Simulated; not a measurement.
# FeCo/KZnF3/FeCo: the effect of an inserted layer, part 3 of 11

Aim: how does a layer inserted at one face change the conductance of FeCo/KZnF3/FeCo? Both electrodes are FeCo B2(001) sqrt2 x sqrt2; the barrier is KZnF3 perovskite(001) (ZnF2 and ZnF2 faces). In the first transport cell, after relaxation, the nearest pair of electrode and barrier is Co–F at 2.12 Å, along the normal, at the lower face and Co–F at 2.12 Å, along the normal, at the upper one. Added layers are forced onto the same net, whatever their own spacing. A cell of one octahedron a layer forbids their tilts. All share a net of side 4.068 Å, which strains the lower electrode by +1.3 % and the barrier by -1.3 %, against typed lattice constants near PBE's. The first steps treat the bulk electrodes alone.

PBE DFT, plane waves, PAW files (the session's first sound run).

So far. Step 3 (Relaxation, 29 atoms): The largest force component on a free atom ends at 0.029 eV/Å. The work functions of the outer faces are 3.91 and 3.91 eV.

The structure was built from a prototype and need not be the compound's stable phase.

### Step 4. Transmission over a wide range of energy, inserted clean, atomic planes in the barrier 5

This step: PBE DFT, plane waves, PAW files; ballistic transmission by layer matching between semi-infinite leads.

System of this step: FeCo/KZnF3/FeCo. The cell holds 73 atoms: 32 Co, 28 Fe, 8 F, 3 Zn and 2 K. Its edges and angles: a = 4.068 Å, b = 4.068 Å, c = 65.172 Å, α = 90.0°, β = 90.0°, γ = 90.0°. Regions: left electrode, 30 atoms (16 Co and 14 Fe); barrier, 13 atoms (8 F, 3 Zn and 2 K); right electrode, 30 atoms (16 Co and 14 Fe). Vacuum lies along c.

The relaxed core is set between ideal electrode layers (this cell holds 5 atomic planes between the electrodes; where that differs from the relaxed slab, whole periods were copied in or cut out without a new relaxation), which the solver continues as semi-infinite leads. A wide energy window on a coarse mesh (8×8) shows where the Fermi level lies against the barrier's bands; the projected density of states shows how far the metals' states reach in.

Contents of input.yaml:

```yaml
crystal:
  lattice:
    - [4.068, 0.0, 0.0]
    - [0.0, 4.068, 0.0]
    - [0.0, 0.0, 65.1715739396]
  atoms:
    - { symbol: Co, position: [0.5, 0.0, 0.1074087915], spin: 1.7 }
    - { symbol: Co, position: [0.0, 0.5, 0.1074087915], spin: 1.7 }
    - { symbol: Fe, position: [0.0, 0.0, 0.1289340041], spin: 2.4 }
    - { symbol: Fe, position: [0.5, 0.5, 0.1289340041], spin: 2.4 }
    - { symbol: Co, position: [0.5, 0.0, 0.1504592167], spin: 1.7 }
    - { symbol: Co, position: [0.0, 0.5, 0.1504592167], spin: 1.7 }
    - { symbol: Fe, position: [0.0, 0.0, 0.1719844292], spin: 2.4 }
    - { symbol: Fe, position: [0.5, 0.5, 0.1719844292], spin: 2.4 }
    - { symbol: Co, position: [0.5, 0.0, 0.1935096418], spin: 1.7 }
    - { symbol: Co, position: [0.0, 0.5, 0.1935096418], spin: 1.7 }
    - { symbol: Fe, position: [0.0, 0.0, 0.2150348543], spin: 2.4 }
    - { symbol: Fe, position: [0.5, 0.5, 0.2150348543], spin: 2.4 }
    - { symbol: Co, position: [0.5, 0.0, 0.2365600669], spin: 1.7 }
    - { symbol: Co, position: [0.0, 0.5, 0.2365600669], spin: 1.7 }
    - { symbol: Fe, position: [0.0, 0.0, 0.2580852794], spin: 2.4 }
    - { symbol: Fe, position: [0.5, 0.5, 0.2580852794], spin: 2.4 }
    - { symbol: Co, position: [0.5, 0.0, 0.279610492], spin: 1.7 }
    - { symbol: Co, position: [0.0, 0.5, 0.279610492], spin: 1.7 }
    - { symbol: Fe, position: [0.0, 0.0, 0.3011357045], spin: 2.4 }
    - { symbol: Fe, position: [0.5, 0.5, 0.3011357045], spin: 2.4 }
    - { symbol: Co, position: [0.5, 0.0, 0.3226609171], spin: 1.7 }
    - { symbol: Co, position: [0.0, 0.5, 0.3226609171], spin: 1.7 }
    - { symbol: Fe, position: [0.0, 0.0, 0.3441861296], spin: 2.4 }
    - { symbol: Fe, position: [0.5, 0.5, 0.3441861296], spin: 2.4 }
    - { symbol: Co, position: [0.5, 0.0, 0.3657113422], spin: 1.7 }
    - { symbol: Co, position: [0.0, 0.5, 0.3657113422], spin: 1.7 }
    - { symbol: Fe, position: [0.0, 0.0, 0.3872365547], spin: 2.4 }
    - { symbol: Fe, position: [0.5, 0.5, 0.3872365547], spin: 2.4 }
    - { symbol: Co, position: [0.5, 0.0, 0.406413708], spin: 1.7 }
    - { symbol: Co, position: [0.0, 0.5, 0.406413708], spin: 1.7 }
    - { symbol: F, position: [0.5, 0.0, 0.4389838668] }
    - { symbol: F, position: [0.0, 0.5, 0.4389838668] }
    - { symbol: Zn, position: [0.5, 0.5, 0.4346136781] }
    - { symbol: F, position: [0.5, 0.5, 0.4679073628] }
    - { symbol: K, position: [0.0, 0.0, 0.4691787141] }
    - { symbol: F, position: [0.5, 0.0, 0.5000000006] }
    - { symbol: F, position: [0.0, 0.5, 0.5000000006] }
    - { symbol: Zn, position: [0.5, 0.5, 0.5000000016] }
    - { symbol: F, position: [0.5, 0.5, 0.5320926302] }
    - { symbol: K, position: [0.0, 0.0, 0.5308212756] }
    - { symbol: F, position: [0.5, 0.0, 0.5610161351] }
    - { symbol: F, position: [0.0, 0.5, 0.5610161351] }
    - { symbol: Zn, position: [0.5, 0.5, 0.5653863411] }
    - { symbol: Co, position: [0.5, 0.0, 0.5935862991], spin: 1.7 }
    - { symbol: Co, position: [0.0, 0.5, 0.5935862991], spin: 1.7 }
    - { symbol: Fe, position: [0.0, 0.0, 0.6127634453], spin: 2.4 }
    - { symbol: Fe, position: [0.5, 0.5, 0.6127634453], spin: 2.4 }
    - { symbol: Co, position: [0.5, 0.0, 0.6342886578], spin: 1.7 }
    - { symbol: Co, position: [0.0, 0.5, 0.6342886578], spin: 1.7 }
    - { symbol: Fe, position: [0.0, 0.0, 0.6558138704], spin: 2.4 }
    - { symbol: Fe, position: [0.5, 0.5, 0.6558138704], spin: 2.4 }
    - { symbol: Co, position: [0.5, 0.0, 0.6773390829], spin: 1.7 }
    - { symbol: Co, position: [0.0, 0.5, 0.6773390829], spin: 1.7 }
    - { symbol: Fe, position: [0.0, 0.0, 0.6988642955], spin: 2.4 }
    - { symbol: Fe, position: [0.5, 0.5, 0.6988642955], spin: 2.4 }
    - { symbol: Co, position: [0.5, 0.0, 0.720389508], spin: 1.7 }
    - { symbol: Co, position: [0.0, 0.5, 0.720389508], spin: 1.7 }
    - { symbol: Fe, position: [0.0, 0.0, 0.7419147206], spin: 2.4 }
    - { symbol: Fe, position: [0.5, 0.5, 0.7419147206], spin: 2.4 }
    - { symbol: Co, position: [0.5, 0.0, 0.7634399331], spin: 1.7 }
    - { symbol: Co, position: [0.0, 0.5, 0.7634399331], spin: 1.7 }
    - { symbol: Fe, position: [0.0, 0.0, 0.7849651457], spin: 2.4 }
    - { symbol: Fe, position: [0.5, 0.5, 0.7849651457], spin: 2.4 }
    - { symbol: Co, position: [0.5, 0.0, 0.8064903582], spin: 1.7 }
    - { symbol: Co, position: [0.0, 0.5, 0.8064903582], spin: 1.7 }
    - { symbol: Fe, position: [0.0, 0.0, 0.8280155708], spin: 2.4 }
    - { symbol: Fe, position: [0.5, 0.5, 0.8280155708], spin: 2.4 }
    - { symbol: Co, position: [0.5, 0.0, 0.8495407833], spin: 1.7 }
    - { symbol: Co, position: [0.0, 0.5, 0.8495407833], spin: 1.7 }
    - { symbol: Fe, position: [0.0, 0.0, 0.8710659959], spin: 2.4 }
    - { symbol: Fe, position: [0.5, 0.5, 0.8710659959], spin: 2.4 }
    - { symbol: Co, position: [0.5, 0.0, 0.8925912085], spin: 1.7 }
    - { symbol: Co, position: [0.0, 0.5, 0.8925912085], spin: 1.7 }
magnetization:
  spin_polarized: true
kpoints:
  mp_grid: { grid: [8, 8, 1] }
scf:
  occupations: { method: fermi_dirac, width: 0.1 }
  max_iter: 150
hamiltonian:
  xc: pbe
output:
  transmission:
    kmesh: [8, 8]
    e_range: [-2.5, 2.5]
    de: 0.1
    leads: [[12, 16], [57, 61]]
  dos: { projected: true, e_range: [-6, 5], de: 0.05 }
  write_potential: true
  write_density: true
  volumetric_format: npy
```

Run with:

```sh
$ dft run input.yaml --threads 8 --pin off --max-ram 40960MiB --backend cuda --events-out ev --progress --plain --runs-dir out
```

The program printed:

```text
Warning: the atoms were moved onto the symmetric positions of the space group found under crystal.symmetry.tolerance 1.0e-5 (fractional; no operation is sought that the atoms, as they stand in a round, miss by more than twice it, and no atom is moved by as much as it), and the run uses the moved positions. Before a round's move an operation carried an atom to 1.21e-6 Å from where it should land, the largest such dist [...]
[...]
SCF 1 converged in 16 iterations: F = -308995.013631 eV  dr2 = 3.10e-8
[...]
SCF converged after 16 iterations
[...]
--- Transmission ---
  basis      : 145 plane waves across, 65 finite elements along
  points     : 15, standing for a mesh of 8 x 8
  on the GPU : 15 up, 15 down of these points
  energies   : 51 from -2.500000 to 2.500000 eV about the Fermi level, 0.100000 eV apart; the leads are filled to 0.000000 eV, and channels, transmission and decay are at 0.000000 eV
  crystal 0  : Fe2Co2, at the sites [12, 16], period 2.8057 Å, over 19.64 Å; its Hamiltonian steps by up to 22.8 meV
    offset         : up to 0.0000 Å between an atom of the period and one for which it stands
    channels       : 2.296875e0 up, 1.703125e0 down
    conductance    : none, the energies end too early or step too widely for 300 K: set another output.transmission.e_range or a lower de, or, where they end at an eighth of basis.ecutwfc, a higher one
    slowest decay  : 0.0341 /Å at (0.3750, 0.1250)
  crystal 1  : Co2Fe2, at the sites [57, 61], period 2.8057 Å, over 19.64 Å; its Hamiltonian steps by up to 22.8 meV
[...]
channels       : 2.296875e0 up, 1.703125e0 down
[...]
slowest decay  : 0.0341 /Å at (0.3750, 0.1250)
  junction   : crystal 0 to crystal 1, 16.12 to 49.06 Å
    transmission   : 8.453203e-4 up, 1.789332e-6 down
[...]
```

Wall time 74 s (1 × NVIDIA GB200 with 8 threads of Arm Neoverse V2, shared host); peak memory 11 GiB.

This step gave:

- free energy: -308995.0136 eV
- Fermi energy: 11.90 eV
- magnetization: 133.1 μB
- absolute magnetization: 141.5 μB
- level to which the leads are filled: 0 eV from the Fermi level
- transmission at the Fermi level, spin up: 8.45e-4
- transmission at the Fermi level, spin down: 1.79e-6
- potential step in the lower lead: 22.8 meV
- potential step in the upper lead: 22.8 meV

Each spin. The transmission, zone mean by energy, zero at the Fermi level:

| energy (eV) | transmission, up | transmission, down |
| --- | --- | --- |
| -2.50 | 0.00988 | 0.00285 |
| -2.40 | 0.0344 | 0.00453 |
| -2.30 | 0.0109 | 0.00120 |
| -2.10 | 0.0188 | 0.00275 |
| -2.00 | 5.6e-4 | 0.00224 |
| -1.80 | 1.7e-4 | 0.00153 |
| -1.50 | 2.0e-4 | 3.8e-4 |
| -1.30 | 2.0e-5 | 1.2e-4 |
| -1.10 | 3.3e-5 | 2.4e-4 |
| -0.80 | 1.1e-4 | 2.2e-5 |
| -0.60 | 5.3e-5 | 6.6e-6 |
| -0.40 | 5.7e-5 | 1.1e-6 |
| -0.10 | 6.6e-4 | 5.6e-7 |
| 0.00 | 8.5e-4 | 1.8e-6 |
| 0.10 | 0.00101 | 6.0e-6 |
| 0.40 | 0.00137 | 7.5e-5 |
| 0.60 | 0.00159 | 7.2e-4 |
| 0.80 | 0.00184 | 0.00392 |
| 1.10 | 0.00242 | 0.0169 |
| 1.30 | 0.00305 | 0.00758 |
| 1.50 | 0.00406 | 8.2e-4 |
| 1.80 | 0.00703 | 1.9e-5 |
| 2.00 | 0.0113 | 3.3e-5 |
| 2.30 | 0.0287 | 0.0483 |
| 2.50 | 0.0599 | 0.0389 |

Each spin. The open channels, zone mean by energy, zero at the Fermi level:

| energy (eV) | lower lead, up | upper lead, up | lower lead, down | upper lead, down |
| --- | --- | --- | --- | --- |
| -2.5000 | 3.38 | 3.38 | 1.62 | 1.62 |
| -2.3000 | 2.59 | 2.59 | 3.19 | 3.19 |
| -2.0000 | 5.23 | 5.23 | 4.55 | 4.55 |
| -1.8000 | 5.64 | 5.64 | 4.61 | 4.61 |
| -1.5000 | 4.47 | 4.47 | 5.38 | 5.38 |
| -1.3000 | 4.28 | 4.28 | 4.25 | 4.25 |
| -1.0000 | 4.34 | 4.34 | 2.19 | 2.19 |
| -0.8000 | 2.89 | 2.89 | 2.06 | 2.06 |
| -0.5000 | 1.88 | 1.88 | 0.625 | 0.625 |
| -0.3000 | 1.92 | 1.92 | 0.578 | 0.578 |
| 0.0000 | 2.30 | 2.30 | 1.70 | 1.70 |
| 0.2000 | 2.30 | 2.30 | 4.02 | 4.02 |
| 0.5000 | 2.48 | 2.48 | 5.41 | 5.41 |
| 0.7000 | 2.61 | 2.61 | 4.89 | 4.89 |
| 1.0000 | 2.67 | 2.67 | 3.73 | 3.73 |
| 1.2000 | 2.55 | 2.55 | 3.70 | 3.70 |
| 1.5000 | 2.48 | 2.48 | 4.14 | 4.14 |
| 1.7000 | 2.61 | 2.61 | 1.84 | 1.84 |
| 2.0000 | 2.36 | 2.36 | 1.62 | 1.62 |
| 2.2000 | 2.48 | 2.48 | 1.53 | 1.53 |
| 2.5000 | 2.36 | 2.36 | 2.42 | 2.42 |

Transmission over k1 and k2. At 0.0000 eV from the Fermi level, spin up; zeros and values more than six decades under the largest are shown at that floor.

log10 of the mean of each cell; the least values stand at a floor. Values, 8 rows by 8 columns:
```
-5.3 -5.6 -6.6 -6.7 -7.6 -6.7 -6.6 -5.6
-7.3 -6.6 -6.2 -5.1 -4.3 -5.1 -6.2 -6.6
-7.6 -6.7 -5.1 -2.8 -2.2 -2.8 -5.1 -6.7
-7.6 -7.6 -4.3 -2.2 -1.6 -2.2 -4.3 -7.6
-7.6 -6.7 -5.1 -2.8 -2.2 -2.8 -5.1 -6.7
-7.3 -6.6 -6.2 -5.1 -4.3 -5.1 -6.2 -6.6
-5.3 -5.6 -6.6 -6.7 -7.6 -6.7 -6.6 -5.6
-7.6 -5.3 -7.3 -7.6 -7.6 -7.6 -7.3 -5.3
```
Columns: k1 (b1) from -0.5 to 0.375; rows upwards: k2 (b2) from -0.5 to 0.375.

Transmission over k1 and k2. At 0.0000 eV from the Fermi level, spin dn; zeros and values more than six decades under the largest are shown at that floor.

log10 of the mean of each cell; the least values stand at a floor. Values, 8 rows by 8 columns:
```
 -9.0  -9.5  -9.3 -10.6 -10.6 -10.6  -9.3  -9.5
 -8.5  -9.3 -10.6  -8.5  -7.7  -8.5 -10.6  -9.3
-10.6 -10.6  -8.5  -4.6 -10.6  -4.6  -8.5 -10.6
-10.6 -10.6  -7.7 -10.6 -10.6 -10.6  -7.7 -10.6
-10.6 -10.6  -8.5  -4.6 -10.6  -4.6  -8.5 -10.6
 -8.5  -9.3 -10.6  -8.5  -7.7  -8.5 -10.6  -9.3
 -9.0  -9.5  -9.3 -10.6 -10.6 -10.6  -9.3  -9.5
 -5.4  -9.0  -8.5 -10.6 -10.6 -10.6  -8.5  -9.0
```
Columns: k1 (b1) from -0.5 to 0.375; rows upwards: k2 (b2) from -0.5 to 0.375.

Projected DOS an atom over height of the atomic layer and energy from the Fermi level. Layers: Co2 Fe2 Co2 Fe2 Co2 Fe2 Co2 Fe2 Co2 Fe2 Co2 Fe2 Co2 Fe2 Co2 ZnF2 KF ZnF2 KF ZnF2 Co2 Fe2 Co2 Fe2 Co2 Fe2 Co2 Fe2 Co2 Fe2 Co2 Fe2 Co2 Fe2 Co2; projections on atoms miss part of the total, and the computed bands can run out at the top of the range; a column is the mean of 3 neighbouring layers, the last of those left over.

Ten even steps from '_' (0.02 states/eV) to '@' (3.78 states/eV), each cell a mean:
```
________________________
________________________
________________________
________________________
________________________
________________________
..........____::........
--------==__..------::--
++======--____======++++
..--::--..____::::--::::
::______..__..________--
--..::..==__::::::..::--
++======++__::========++
@@%%%%%%%%__::%%%%%%@@@@
==++**++==__..==**++++==
--::::::--__..--::::----
====++====__..==++++==--
--======------========::
::::::::::==..::::::::::
..::::::..::..::::::::..
__......__::::........__
__________--..__________
```
Columns: height of the atomic layer (Å) from 8.4 to 57.5 (not evenly spaced); rows upwards: energy from the Fermi level (eV) from -6 to 5.

At the Fermi level the transmission is 8.5e-4 (up) and 1.8e-6 (down), as a zone mean for one spin on this coarse mesh. At the Fermi level the layers of this cell's barrier hold from 0.0013 to 0.057 states an eV and atom. In the worse lead the potential repeats within 23 meV, which the program lets pass.

(Part 3 of 11 ends here.)

[Logs are printed without paths, hosts, clocks, repeated set-up lines and the standing remarks that a program may print on its own settings, such as how far it seeks lower states.]

[Hosts, paths, dates, database ids (printed as entryN), source tags and the programs' standing remarks are cut or masked in the printed files.]
